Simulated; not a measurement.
Entries from a set of simulations; values are calculated unless marked as measured.

```yaml
crystal:
  lattice:
    - [-1.8935, 1.8935, 4.809]
    - [1.8935, -1.8935, 4.809]
    - [1.8935, 1.8935, -4.809]
  atoms:
    - { symbol: La, position: [0.0, 0.0, 0.0] }
    - { symbol: Pd, position: [0.25, 0.75, 0.5] }
    - { symbol: B, position: [0.75, 0.25, 0.5] }
    - { symbol: B, position: [0.3762, 0.3762, 0.0] }
    - { symbol: B, position: [0.6238, 0.6238, 0.0] }
kpoints:
  mp_grid: { grid: [10, 10, 10] }
scf:
  occupations: { method: fermi_dirac, width: 0.05 }
hamiltonian:
  xc: pbesol
  pseudopotentials: { kind: paw, paw: { folder: soft_1 }, xc_functional: pbe }
relax:
  f_tol: 0.015
  max_steps: 70
  cell: {}
output:
  forces: true
  stress: true
# title: A hypothetical structure for LaB3Pd
# method: DFT, PBEsol, plane-wave PAW, files of the set soft_1, scalar-relativistic, no spin, cell and ions relaxed at zero pressure; PAW set soft_1
# program: unnamed code
# settings: cutoff 420 eV, 10×10×10 k-mesh, Fermi-Dirac occupations, smearing width 0.05 eV, PAW set soft 1
# cost: 1 run, 59 s in all on 4 threads of Intel Xeon Platinum 8375C at 2.90GHz (Ice Lake), shared host (the runs of this entry)
# notes: Spin-orbit coupling is left out, which can matter for elements this heavy. The runs have no spin, and magnetism wasn’t tested.
# space group, relaxed: I-4m2
# conventional cell: a = 3.538, b = 3.538, c = 10.443 Å; α = 90.0°, β = 90.0°, γ = 90.0°
# volume per atom: 13.07 Å³ (guess 13.79)
```

[Logs are printed without paths, hosts, clocks, repeated set-up lines and the standing remarks that a program may print on its own settings, such as how far it seeks lower states.]

[Hosts, paths, dates, database ids (printed as entryN), source tags and the programs' standing remarks are cut or masked in the printed files.]
